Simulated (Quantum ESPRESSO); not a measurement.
# Lithium (Im-3m): from the cell to the phonon bands, part 2 of 3

How does Lithium (Im-3m) vibrate, and is this structure a minimum?

Quantum ESPRESSO 7.5; DFT PBE, scalar-relativistic, plane waves, PseudoDojo norm-conserving pseudopotentials.

So far. Step 2 (A first look): No gap opens on this mesh, so smearing is kept; the start stands at -0.75 GPa. Step 4 (Ground state): The cell stands at -0.014 GPa, close enough for phonons. The relaxed cell has a = 3.437 Å (conventional setting).

## (5) Phonons on a q mesh

Linear response treats each wavevector in the unit cell, with no supercell; the 4×4×4 mesh fixes the range of the force constants to be had.

File ph.in:

```
phonons
&inputph
   prefix = 'x'
   outdir = './tmp'
   fildyn = 'x.dyn'
   tr2_ph = 1.0d-18
   alpha_mix(1) = 0.4
   nmix_ph = 8
   ldisp = .true.
   nq1 = 4
   nq2 = 4
   nq3 = 4
/
```

The run is started by

```sh
$ OMP_NUM_THREADS=1 mpirun -n 4 ph.x -nk 4 -in ph.in > ph.out
```

Output:

```text
[banners, grids, parts of the stress and lines that vanish by symmetry left out]
[banner, memory and clock lines left out]
Program PHONON v.7.5

     ./tmp/x.save/

     IMPORTANT: XC functional enforced from input :
     Exchange-correlation= PBE
                           (   1   4   3   4   0   0   0)
     Any further DFT definition will be discarded
     Please, verify this is what you really want

     G-vector sticks info

     Reading collected, re-writing distributed wavefunctions in ./tmp/

     Dynamical matrices for ( 4, 4, 4)  uniform grid of q-points
     (   8 q-points):
       N         xq(1)         xq(2)         xq(3)
       1   0.000000000   0.000000000   0.000000000
       2   0.000000000  -0.216506351   0.216506351
       3   0.000000000   0.433012702  -0.433012702
       4  -0.216506351   0.649519053  -0.433012702
[...]
Number and degeneracy of irreps per q-point
       N         xq(1)         xq(2)         xq(3)   N irreps
       1   0.000000000   0.000000000   0.000000000       1
        3
       2   0.000000000  -0.216506351   0.216506351       3
     No degeneracy
       3   0.000000000   0.433012702  -0.433012702       3
     No degeneracy
       4  -0.216506351   0.649519053  -0.433012702       3
     No degeneracy
       5   0.000000000   0.000000000   0.433012702       2
        1   2
       6   0.000000000   0.649519053  -0.216506351       3
     No degeneracy
       7   0.433012702  -0.433012702   0.433012702       1
        3
       8   0.000000000   0.000000000  -0.866025404       1
        3

     Calculation of q =    0.0000000   0.0000000   0.0000000

     phonons

     bravais-lattice index     =            0
     lattice parameter (alat)  =       5.6244  a.u.
     unit-cell volume          =     136.9658 (a.u.)^3
     number of atoms/cell      =            1
     number of atomic types    =            1
     kinetic-energy cut-off    =      81.0000  Ry
     charge density cut-off    =     324.0000  Ry
     convergence threshold     =      1.0E-18
     beta                      =       0.4000
     number of iterations used =            8
     Exchange-correlation= PBE
                           (   1   4   3   4   0   0   0)

     celldm(1)=    5.62442  celldm(2)=    0.00000  celldm(3)=    0.00000
     celldm(4)=    0.00000  celldm(5)=    0.00000  celldm(6)=    0.00000

     crystal axes: (cart. coord. in units of alat)
               a(1) = (  0.5774  0.5774  0.5774 )
               a(2) = ( -0.5774  0.5774  0.5774 )
               a(3) = ( -0.5774 -0.5774  0.5774 )

     reciprocal axes: (cart. coord. in units 2 pi/alat)
               b(1) = (  0.8660  0.0000  0.8660 )
               b(2) = ( -0.8660  0.8660  0.0000 )
               b(3) = (  0.0000 -0.8660  0.8660 )

     Atoms inside the unit cell:

     Cartesian axes

     site n.  atom      mass           positions (alat units)
        1  Li      6.9400   tau(    1) = (    0.00000    0.00000    0.00000  )

     Computing dynamical matrix for
                    q = (   0.0000000   0.0000000   0.0000000 )

     49 Sym.Ops. (with q -> -q+G )

     G cutoff =  259.6218  (  13571 G-vectors)     FFT grid: ( 36, 36, 36)

     number of k points=   145  Marzari-Vanderbilt smearing, width (Ry)=  0.0200

     PseudoPot. # 1 for Li read from file:
     ./pseudo/Li.upf
     Pseudo is Norm-conserving, Zval =  3.0

     Mode symmetry, O_h (m-3m)  point group:

     Atomic displacements:
     There are    1 irreducible representations

     Representation     1      3 modes -  To be done

     Alpha used in Ewald sum =   2.8000

     Representation #   1 modes #   1   2   3

     Self-consistent Calculation
      iter #   1   av.it.:   5.0
      thresh= 1.000E-02 alpha_mix =  0.400 |ddv_scf|^2 =  1.527E-07
      iter #   2   av.it.:   7.7
      thresh= 3.908E-05 alpha_mix =  0.400 |ddv_scf|^2 =  4.734E-08
      iter #   3   av.it.:   8.5
      thresh= 2.176E-05 alpha_mix =  0.400 |ddv_scf|^2 =  2.601E-10
      iter #   4   av.it.:   8.0
      thresh= 1.613E-06 alpha_mix =  0.400 |ddv_scf|^2 =  1.725E-12
[...]
End of self-consistent calculation

     Convergence has been achieved

     Number of q in the star =    1
     List of q in the star:
[...]
Diagonalizing the dynamical matrix

     q = (    0.000000000   0.000000000   0.000000000 )

 **************************************************************************
     freq (    1) =       0.112113 [THz] =       3.739681 [cm-1]
     freq (    2) =       0.112113 [THz] =       3.739681 [cm-1]
     freq (    3) =       0.112113 [THz] =       3.739681 [cm-1]
 **************************************************************************

     Mode symmetry, O_h (m-3m)  point group:

     freq (   1-   3) =          3.7  [cm-1]   --> T_1u G_15  G_4- I

     Calculation of q =    0.0000000  -0.2165064   0.2165064
     [... set-up and bands at k+q left out ...]

     Mode symmetry, C_2v (mm2)  point group:

     Atomic displacements:
     There are    3 irreducible representations

     Representation     1      1 modes -  To be done

     Representation     2      1 modes -  To be done

     Representation     3      1 modes -  To be done

     Message from routine init_vloc:
     Interpolation table for Vloc re-allocated

     Alpha used in Ewald sum =   2.8000

     Representation #   1 mode #   1

     Self-consistent Calculation

[...]
[... iterations left out ...]
[...]
End of self-consistent calculation

     Convergence has been achieved

     Representation #   2 mode #   2

     Self-consistent Calculation

[...]
[... iterations left out ...]
[...]
End of self-consistent calculation

     Convergence has been achieved

     Representation #   3 mode #   3

     Self-consistent Calculation

[...]
[... iterations left out ...]
[...]
End of self-consistent calculation

     Convergence has been achieved

     Number of q in the star =   12
     List of q in the star:
[...]
Diagonalizing the dynamical matrix

     q = (    0.000000000  -0.216506351   0.216506351 )

 **************************************************************************
     freq (    1) =       1.112929 [THz] =      37.123327 [cm-1]
     freq (    2) =       4.069322 [THz] =     135.737981 [cm-1]
     freq (    3) =       6.787815 [THz] =     226.417139 [cm-1]
 **************************************************************************

     Mode symmetry, C_2v (mm2)  point group:

     freq (   1-   1) =         37.1  [cm-1]   --> B_1  D_3  S_3
     freq (   2-   2) =        135.7  [cm-1]   --> B_2  D_4  S_4
     freq (   3-   3) =        226.4  [cm-1]   --> A_1  D_1  S_1

     Calculation of q =    0.0000000   0.4330127  -0.4330127
     [... set-up and bands at k+q left out ...]

     Mode symmetry, D_2h (mmm)  point group:

     Atomic displacements:
     There are    3 irreducible representations

[...]
Alpha used in Ewald sum =   2.8000

     Representation #   1 mode #   1

[...]
[... iterations left out ...]
[...]
Convergence has been achieved

[...]
Convergence has been achieved

[...]
Convergence has been achieved

     Number of q in the star =    6
     List of q in the star:
[...]
Diagonalizing the dynamical matrix

     q = (    0.000000000   0.433012702  -0.433012702 )

[...]
freq (    1) =       1.650656 [THz] =      55.059966 [cm-1]
     freq (    2) =       5.720651 [THz] =     190.820388 [cm-1]
     freq (    3) =       9.642014 [THz] =     321.622955 [cm-1]
[...]
Mode symmetry, D_2h (mmm)  point group:

     freq (   1-   1) =         55.1  [cm-1]   --> B_2u
     freq (   2-   2) =        190.8  [cm-1]   --> B_1u
     freq (   3-   3) =        321.6  [cm-1]   --> B_3u

     Calculation of q =   -0.2165064   0.6495191  -0.4330127
     [... set-up and bands at k+q left out ...]

     Mode symmetry, C_s (m)     point group:

     Atomic displacements:
     There are    3 irreducible representations

[...]
Alpha used in Ewald sum =   2.8000

[...]
Convergence has been achieved

[...]
Convergence has been achieved

[...]
Convergence has been achieved

     Number of q in the star =   24
     List of q in the star:
[...]
Diagonalizing the dynamical matrix

     q = (   -0.216506351   0.649519053  -0.433012702 )

[...]
freq (    1) =       3.779138 [THz] =     126.058483 [cm-1]
     freq (    2) =       7.440318 [THz] =     248.182291 [cm-1]
     freq (    3) =       8.936454 [THz] =     298.088029 [cm-1]
[...]
Mode symmetry, C_s (m)     point group:

     freq (   1-   1) =        126.1  [cm-1]   --> A'
     freq (   2-   2) =        248.2  [cm-1]   --> A''
     freq (   3-   3) =        298.1  [cm-1]   --> A'

     Calculation of q =    0.0000000   0.0000000   0.4330127
     [... set-up and bands at k+q left out ...]

     Mode symmetry, C_4v (4mm)  point group:

     Atomic displacements:
     There are    2 irreducible representations

[...]
Alpha used in Ewald sum =   2.8000

[...]
Convergence has been achieved

     Representation #   2 modes #   2   3

[...]
Convergence has been achieved

     Number of q in the star =    6
     List of q in the star:
[...]
Diagonalizing the dynamical matrix

     q = (    0.000000000   0.000000000   0.433012702 )

[...]
freq (    1) =       6.497370 [THz] =     216.728944 [cm-1]
     freq (    2) =       6.745806 [THz] =     225.015880 [cm-1]
     freq (    3) =       6.745806 [THz] =     225.015880 [cm-1]
[...]
Mode symmetry, C_4v (4mm)  point group:

     freq (   1-   1) =        216.7  [cm-1]   --> A_1  G_1 D_1
     freq (   2-   3) =        225.0  [cm-1]   --> E    G_5 D_5

     Calculation of q =    0.0000000   0.6495191  -0.2165064
     [... set-up and bands at k+q left out ...]

     Mode symmetry, C_2v (mm2)  point group:

     Atomic displacements:
     There are    3 irreducible representations

[...]
Alpha used in Ewald sum =   2.8000

[...]
Convergence has been achieved

     Representation #   2 mode #   2

[...]
Convergence has been achieved

     Representation #   3 mode #   3

[...]
Convergence has been achieved

     Number of q in the star =   12
     List of q in the star:
[...]
Diagonalizing the dynamical matrix

     q = (    0.000000000   0.649519053  -0.216506351 )

[...]
freq (    1) =       6.486153 [THz] =     216.354763 [cm-1]
     freq (    2) =       8.450089 [THz] =     281.864614 [cm-1]
     freq (    3) =       9.400563 [THz] =     313.569045 [cm-1]
[...]
Mode symmetry, C_2v (mm2)  point group:

     freq (   1-   1) =        216.4  [cm-1]   --> A_1  D_1  S_1
     freq (   2-   2) =        281.9  [cm-1]   --> B_1  D_3  S_3
     freq (   3-   3) =        313.6  [cm-1]   --> B_2  D_4  S_4

     Calculation of q =    0.4330127  -0.4330127   0.4330127
     [... set-up and bands at k+q left out ...]

     Mode symmetry, T_d (-43m)  point group:

     Atomic displacements:
     There are    1 irreducible representations

     Representation     1      3 modes -  To be done

     Alpha used in Ewald sum =   2.8000

     Representation #   1 modes #   1   2   3

     Self-consistent Calculation

[...]
[... iterations left out ...]
[...]
End of self-consistent calculation

     Convergence has been achieved

     Number of q in the star =    2
     List of q in the star:
[...]
2   0.433012702  -0.433012702  -0.433012702

     Diagonalizing the dynamical matrix

     q = (    0.433012702  -0.433012702   0.433012702 )

[...]
freq (    1) =       7.851123 [THz] =     261.885278 [cm-1]
     freq (    2) =       7.851123 [THz] =     261.885278 [cm-1]
     freq (    3) =       7.851123 [THz] =     261.885278 [cm-1]
[...]
Mode symmetry, T_d (-43m)  point group:

     freq (   1-   3) =        261.9  [cm-1]   --> T_2  G_15 P_4

     Calculation of q =    0.0000000   0.0000000  -0.8660254
     [... set-up and bands at k+q left out ...]

     Mode symmetry, O_h (m-3m)  point group:

     Atomic displacements:
     There are    1 irreducible representations

     Representation     1      3 modes -  To be done

     Alpha used in Ewald sum =   2.8000

     Representation #   1 modes #   1   2   3

     Self-consistent Calculation

      iter #   1   av.it.:   5.3
      thresh= 1.000E-02 alpha_mix =  0.400 |ddv_scf|^2 =  3.075E-07

      [... iterations left out ...]
      iter #   8   av.it.:   7.5
      thresh= 6.710E-10 alpha_mix =  0.400 |ddv_scf|^2 =  8.082E-20

     End of self-consistent calculation

     Convergence has been achieved

     Number of q in the star =    1
     List of q in the star:
          1   0.000000000   0.000000000  -0.866025404

     Diagonalizing the dynamical matrix

     q = (    0.000000000   0.000000000  -0.866025404 )

 **************************************************************************
     freq (    1) =       9.910552 [THz] =     330.580421 [cm-1]
     freq (    2) =       9.910552 [THz] =     330.580421 [cm-1]
     freq (    3) =       9.910552 [THz] =     330.580421 [cm-1]
 **************************************************************************

     Mode symmetry, O_h (m-3m)  point group:

     freq (   1-   3) =        330.6  [cm-1]   --> T_1u G_15  G_4-


[key lines of the parts left out:]
the Fermi energy is     0.9408 ev
```

Elapsed: 12 min, on 4 MPI ranks of Arm Neoverse V2, shared host; 48 min of CPU time.

Read from the output:

| Quantity | Value |
| --- | --- |
| largest acoustic frequency at the zone centre before the sum rule | 3.74 cm⁻¹ |
| lowest mode on the q mesh (acoustic ones at the zone centre apart) | 37.12 cm⁻¹ |

Frequencies (cm⁻¹) at each irreducible wavevector; negative means imaginary. Frequencies by wavevector:

```
  q (fractions)  star  mode 1  mode 2  mode 3
          0 0 0     1    3.74    3.74    3.74
       0 0 0.25    12   37.12   135.7   226.4
       0 0 -0.5     6   55.06   190.8   321.6
    0 0.25 -0.5    24   126.1   248.2   298.1
 0.25 0.25 0.25     6   216.7     225     225
 0.25 0.25 -0.5    12   216.3   281.9   313.6
0.25 -0.25 0.25     2   261.9   261.9   261.9
 -0.5 -0.5 -0.5     1   330.6   330.6   330.6
```

The acoustic modes at Γ come out as far as 3.7 cm⁻¹ from zero, where they should vanish, a small numerical error.

## (6) Fourier transform to real space

The dynamical matrices of the mesh are Fourier-transformed to force constants in real space.

File q2r.in:

```
&input
   fildyn = 'x.dyn'
   zasr = 'simple'
   flfrc = 'x.fc'
/
```

The run is started by

```sh
$ q2r.x < q2r.in > q2r.out
```

Output:

```text
[banners, grids, parts of the stress and lines that vanish by symmetry left out]
[banner, memory and clock lines left out]
Program Q2R v.7.5

  reading grid info from file x.dyn0

  reading force constants from file x.dyn1
  Dielectric Tensor not found
  nqs=            1
 q=   0.00000000  0.00000000  0.00000000
  reading force constants from file x.dyn2
  nqs=           12
 q=   0.00000000 -0.21650635  0.21650635
[...]
reading force constants from file x.dyn7
  nqs=            2
[...]
q=   0.43301270 -0.43301270 -0.43301270
  reading force constants from file x.dyn8
  nqs=            1
 q=   0.00000000  0.00000000 -0.86602540

      q-space grid ok, #points =   64

      fft-check success (sum of imaginary terms < 10^-12)
```

Run time: 0.45 s. Hardware: 1 thread.

## (7) Interpolated phonon bands

From the force constants any wavevector is cheap; points of the mesh come back as solved, but for the sum rule and, in polar crystals, the LO-TO term at Γ; the rest is interpolation.

File matdyn.in:

```
&input
   asr = 'simple'
   flfrc = 'x.fc'
   flfrq = 'x.freq'
   flvec = 'x.modes'
   q_in_band_form = .true.
   q_in_cryst_coord = .true.
/
8
  0.0000000   0.0000000   0.0000000  12  ! GAMMA
  0.5000000   0.5000000  -0.5000000  12  ! H
  0.5000000  -0.0000000  -0.5000000  12  ! N
  0.0000000   0.0000000   0.0000000  12  ! GAMMA
  0.7500000   0.2500000  -0.2500000  12  ! P
  0.5000000   0.5000000  -0.5000000   1  ! H
  0.7500000   0.2500000  -0.2500000  12  ! P
  0.5000000  -0.0000000  -0.5000000   1  ! N
```

The run is started by

```sh
$ matdyn.x -in matdyn.in > matdyn.out
```

Output:

```text
[banner, memory and clock lines left out]
Program MATDYN v.7.5

 mass for atomic type   1 not given; uses mass from file x.fc
     Message from routine matdyn:
     Z* not found in file x.fc, TO-LO splitting at q=0 will be absent!
     Message from routine matdyn:
     Z* not found in file x.fc, TO-LO splitting at q=0 will be absent!

Note: The following floating-point exceptions are signalling: IEEE_UNDERFLOW_FLAG
```

The job ended after 0.45 s (1 thread).

Read from the output:

```
lowest frequency on the path : -9.012 cm⁻¹
```

Matdyn.x, sum rule simple. The phonon branches at the labelled points (cm⁻¹):

```csv
point,branch 1,branch 2,branch 3
Γ,0,0,0
halfway,217,225,225
H,331,331,331
halfway,216,282,314
N,55,191,322
halfway,37,136,226
Γ,0,0,0
halfway,143,143,254
P,262,262,262
halfway,164,303,303
H,331,331,331
jump to P,262,262,262
halfway,162,235,314
N,55,191,322
```

The phonon branches as a text plot (rows in cm⁻¹):

```
    324 |          *****   ****                         ***   ***
    309 |         **  * ***                          *** *   *
    295 |              **      *             **    **       *
    281 |        **      *      *           *  *  *     *  *
    267 |                                       **         *
    253 |       **      * *                *   *           **
    239 |       *                             *  *     *     *
    224 |      *           *     *        *                 * *
    210 |      *         *  *                *                 *
    196 |     *              **   *      *        *   *         *
    182 |     *                *                             *
    168 |    *                  *           *      * *
    154 |                 *        *    *
    140 |   **                   *         *        *         *
    125 |                  *
    111 |   *                     *       *
     97 |  *                       *   *                       *
     83 |                   *       *    *
     69 |  *
     55 | *                  ****       *                       *
     41 |                        *  **
     26 | *                       *  * *
     12 |                          *
     -2 |*                          ***
         Γ           H       N        Γ         P        H|P    N
```

Lowest modes at the softest wavevector of the mesh; phase exp(i q.(R + tau)). Modes at q = (0.250, 0.250, 0.000):

| mode | frequency (cm⁻¹) |
| --- | --- |
| 1 | 37.1 |
| 2 | 135.7 |
| 3 | 226.4 |

Displacements in mode 1 (37.1 cm⁻¹), the largest set to 1, in the home cell:
```
Li1  0.00  1.00 -1.00
```

Displacements in mode 2 (135.7 cm⁻¹), the largest set to 1, in the home cell:
```
Li1 1.00 0.00 0.00
```

Force constants by pair (phonopy on the run's constants); pairs near half the supercell's span include their periodic images. Pair force constants, by row:

| atom | neighbour | distance (Å) | third of the trace (eV/Å²) | along the pair's line (eV/Å²) |
| --- | --- | --- | --- | --- |
| Li1 | itself | 0 | 1.333 | – |
| Li1 | Li | 2.976 | -0.166 | -0.4907 |
| Li1 | Li | 3.437 | -0.0294 | -0.0465 |
| Li1 | Li | 4.86 | 0.0209 | 0.0537 |
| Li1 | Li | 5.699 | -0.0028 | -0.0144 |
| Li1 | Li | 5.953 | -0.0154 | -0.0541 |
| Li1 | Li | 6.874 | -0.0036 | -0.0017 |

Mode patterns, pair constants, displacements and means over the zone were worked out by phonopy from the force constants of q2r.x.

The path dips to 9i cm⁻¹ between the solved wavevectors, whose modes are all real, so the dip may come from the interpolation.

## (8) Sums over the zone

Sums over the zone need many more wavevectors than were solved, so the interpolation is sampled on a dense mesh.

File matdyn.in:

```
&input
   asr = 'simple'
   flfrc = 'x.fc'
   dos = .true.
   fldos = 'x.dos'
   nk1 = 19
   nk2 = 19
   nk3 = 19
   deltaE = 1.0
/
```

The run is started by

```sh
$ matdyn.x -in matdyn.in > matdyn.out
```

Output:

```text
[banner, memory and clock lines left out]
Program MATDYN v.7.5

 mass for atomic type   1 not given; uses mass from file x.fc
     Message from routine matdyn:
     Z* not found in file x.fc, TO-LO splitting at q=0 will be absent!

Note: The following floating-point exceptions are signalling: IEEE_UNDERFLOW_FLAG
```

It took 1.7 s on 1 thread.

Read from the output:

```yaml
share_of_modes_beyond_3i_cm_minus1_on_the_dense_interpolated_mesh: 1.00e-4
```

Tetrahedra. Phonon density of states against wavenumber; read off at these points:

```csv
wavenumber (cm⁻¹),phonon density of states (1/cm⁻¹/cell)
0.0,1.2e-4
10.0,2.0e-4
20.0,3.5e-4
30.0,6.9e-4
40.0,0.00128
50.0,0.00194
60.0,0.00305
70.0,0.00536
80.0,0.00555
90.0,0.00654
100.0,0.00736
110.0,0.00849
120.0,0.00970
130.0,0.0114
133.3,0.0119
140.0,0.0103
150.0,0.00895
160.0,0.00845
170.0,0.00828
180.0,0.00858
190.0,0.00977
200.0,0.0110
210.0,0.0111
220.0,0.0109
230.0,0.0112
240.0,0.0114
250.0,0.0116
260.0,0.0121
270.0,0.0119
280.0,0.0123
290.0,0.0148
300.0,0.0225
310.0,0.0340
320.0,0.00943
```

(Part 2 of 3 ends here.)

[Host names and launcher messages were left out of these logs when they were recorded.]

[Logs are printed without paths, hosts, clocks, repeated set-up lines and the standing remarks that a program may print on its own settings, such as how far it seeks lower states.]

[Hosts, paths, dates, database ids (printed as entryN), source tags and the programs' standing remarks are cut or masked in the printed files.]
